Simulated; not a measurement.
# Capacitance and displaced charge of a 5.5 Å vacuum gap between two Al(100) faces

## Problem

Two clean Al(100) faces stand opposite each other in vacuum, 5.5 Å apart from outermost atomic plane to outermost atomic plane. Reservoirs hold a bias of 1 V between them. Such gaps occur in tunnelling microscopes and break junctions, where the capacitance fixes the charge on the faces and the field between them. At this distance it matters where a metal's surface begins electrically, because the screening charge doesn't sit on the nuclei.

A separate calculation on an aluminium slab in a uniform field gives the dipole from which the position of that charge follows. The atoms were not relaxed in either calculation: the gap g was set, and the slab's thickness t follows from the spacing of the bulk planes.

| quantity | symbol | value | unit | origin |
| --- | --- | --- | --- | --- |
| gap between the outermost atomic planes | g | 5.500 | Å | computed [1] |
| area of the junction's cell | A | 8.193 | Å² | computed [1] |
| drop of the electrostatic potential across the junction at an applied bias of 1 V | U | 0.9810 | V | computed [1] |
| dipole of a cell of a Al(100) slab per unit field | α | 0.8844 | e Å²/V | computed [2] |
| area of that cell | A_s | 8.201 | Å² | computed [2] |
| distance between that slab's outer atomic planes | t | 16.20 | Å | computed [2] |
| computed tunnel current through one cell at that bias | I | 1.36×10⁻⁶ | A | computed [1] |

[1] Computed: unnamed code, plane-wave DFT, PBEsol, PAW files; density and current solved under bias between two reservoirs (Landauer), atoms at typed places.

[2] Computed: unnamed code, plane-wave DFT, PBE, built-in PAW; screening of a field by a metal slab.

Constants: ε_0 = 8.8542×10⁻¹² F/m; e = 1.6022×10⁻¹⁹ C.

1. Find how far outside the outermost nuclei the screening charge lies.
2. Find the capacitance per area of the gap, and compare it with the plate formula applied to the distance between the nuclei.
3. Find how many electrons the voltage moves per surface cell, and the field they produce.
4. Decide whether the gap could store this charge.

## Where the screening charge sits

A metal ends an external field F₀ at its surface by a charge ε₀F₀ per area. This charge has a finite thickness, but its dipole depends only on its centroid. The centroid defines the image plane, at a distance z₀ outside the last nuclei.

A slab in a uniform field carries opposite charges on its two faces, a distance ℓ = t + 2z₀ apart. Its dipole per cell and unit field is therefore

α = ε₀A_s ℓ

This assumes a response linear in the field. The image plane does move outwards on the negative face and inwards on the positive one, but the two shifts cancel in first order, in the slab as in the gap.

The vacuum permittivity is first put into the units of the dipole:

ε₀ = (8.8542×10⁻¹² F/m) / (1.6022×10⁻¹⁹ C) × 10⁻¹⁰ m/Å = 0.005526 e/(V Å)

The distance between the two charges is then

ℓ = α/(ε₀A_s) = 0.8844 / (0.005526 × 8.201) = 19.52 Å

and the image plane lies at

z₀ = (ℓ − t)/2 = (19.52 − 16.20)/2 = 1.66 Å

The centroid can also be taken directly from the charge induced on each face. In this slab it then lies slightly farther out, because the charge found there is a little less than ε₀F₀ per area and the same dipole needs a longer arm. The value from the dipole is used below; the other would give a somewhat higher capacitance.

## The electrical gap and its capacitance

Between two facing metals, the potential drop follows from the first moment of the charge. Charges ±Q with centroids a distance d_e apart give

U = Q d_e/(ε₀A), with d_e = g − 2z₀

This takes each face to screen as it would alone, with its image plane unmoved by the neighbour. The capacitance per area is

C/A = ε₀/(g − 2z₀)

For a wide gap 2z₀ becomes negligible and the classical plate formula returns. Here it removes more than half the distance:

d_e = 5.500 − 2 × 1.66 = 2.18 Å

With 1 F/m² = 100 µF/cm²,

C/A = (8.8542×10⁻¹² F/m) / (2.18×10⁻¹⁰ m) × 100 = 4.06 µF/cm²

The distance between the nuclei would give

C₀/A = (8.8542×10⁻¹² F/m) / (5.500×10⁻¹⁰ m) × 100 = 1.61 µF/cm²

## Charge and field

The voltage that counts is the drop of the electrostatic potential across the junction, slightly less than the applied bias. One cell has the capacitance

4.06×10⁻² F/m² × 8.193×10⁻²⁰ m² = 0.3326×10⁻²⁰ F

so the number of electrons moved per cell is

N = 0.3326×10⁻²⁰ F × 0.9810 V / (1.6022×10⁻¹⁹ C) = 0.0204

If the two charges were thin sheets, the field between them would be

F = U/d_e = 0.9810 V / 2.18 Å × 10 Å/nm = 4.50 V/nm

## How long the charge would stay

The computed tunnel current carries the stored charge across in

τ = Ne/I = 0.0204 × 1.6022×10⁻¹⁹ C / (1.36×10⁻⁶ A) = 2.4 fs

If the reservoirs were cut off and the current fell in proportion to the voltage, the charge would decay exponentially with this time constant. The current depends on the mesh of k-points, and a coarser mesh gives a clearly larger one, so τ should be read only as a few femtoseconds. That is enough for the decision: the gap is charged only while the bias is maintained, and it is no storage capacitor.

## Against the calculation under bias

The reference is a density-functional calculation with the PBEsol functional, in which density and current are solved together under bias. It counts the electrons moved from one side of a plane in the gap to the other and divides by the potential drop.

| quantity | estimate | reference | unit | estimate less reference |
| --- | --- | --- | --- | --- |
| capacitance per area; reference: electrons moved from one electrode's side to the other under self-consistent bias, over the drop | 4.06 | 3.41 (a) | µF/cm² | +0.650 (+19.1 %) |
| electrons moved per cell | 0.0204 | 0.0171 (a) | e | +0.00330 (+19.3 %) |
| classical plate formula, for contrast | 1.61 | 3.41 (a) | µF/cm² | −1.80 (−53 %) |

(a) Full calculation, as in [1].

The image-plane formula is about a fifth too high, while the classical formula gives less than half the reference. The first two rows are one test, since estimate and reference share the same area and voltage.

A likely cause is the thickness of the screening charges. This is argued here, not shown, and the comparison cannot separate it from an image plane that the neighbouring face has shifted. Each centroid lies only about 1.1 Å from the middle of the gap, and the screening charge of a metal face has a thickness of the same order. If a fraction f of each charge reaches across the counting plane, each side loses f of its own charge and receives f of the opposite sign. The count falls to 1 − 2f of the full value, though the centroids, and with them the voltage, may stay as they were. A fraction of about 8 % would account for the whole miss, which is plausible for charges so thick and so close.

An error in the image plane would act strongly, because C varies as 1/(g − 2z₀): 0.1 Å in z₀ changes C by about 9 %. To explain the miss alone, z₀ would have to be about 0.2 Å smaller. The centroid taken directly from the slab's surface charge goes the other way and would enlarge the miss. The slab was computed with PBE and the junction with PBEsol, but these functionals are closely related, so a shift of that size from this change alone is unlikely.

Two numerical limits remain. Both calculations carry a warning that the exchange-correlation potential is rough where the density is thin. The screening charge and the counting plane lie in just such a region, so z₀ and the counted charge may both be affected, by an amount not known here. Nor is it examined here how far the counted charge depends on the junction's mesh of k-points.

Leakage also lowers the charge, since scattering states spread it over both sides. The current at 1 V corresponds to only about 2 % of a conductance quantum per cell, so this effect should be small beside the miss.

The formula must fail as the gap narrows further. It diverges at g = 2z₀ = 3.32 Å, where the electron clouds have merged and there are no longer two separate charges to count.

## Use in a tunnel junction

At this gap, one volt moves about 0.02 electrons per surface cell, and the capacitance is 3 to 4 µF/cm². The practical use is to judge the charge and field on the surface atoms of a biased junction. By Gauss's law the field at the counting plane is proportional to the counted charge, so the thin-sheet value of 4.50 V/nm is too high there by the same fifth. That error is acceptable when deciding whether a field is strong enough to disturb an adsorbed atom.

It is too large for reading the gap width from a capacitance. A fifth in C corresponds to about 0.4 Å in g, whereas a tunnelling experiment needs the distance to a tenth of an ångström or better. An alternating voltage of angular frequency ω would also meet the leak: the ratio of capacitive to tunnel current is ωCU/I = ωτ, only about 10⁻⁵ at 1 GHz.

Wall times in the study that this comes from, which may hold more runs than are used here (Al, cutoff 420 eV), on shared hosts:

| run | level | atoms | k-mesh | hardware | runs | wall time |
| --- | --- | --- | --- | --- | --- | --- |
| SCF | PBE | 9 | 18×18×1 | 2 threads of Arm Neoverse N1 | 8 | 40 to 49 s each |
| SCF and current under bias | PBEsol | 24 | 7×7×1 | 8 threads of Arm Neoverse V2 | 1 | 2 min |
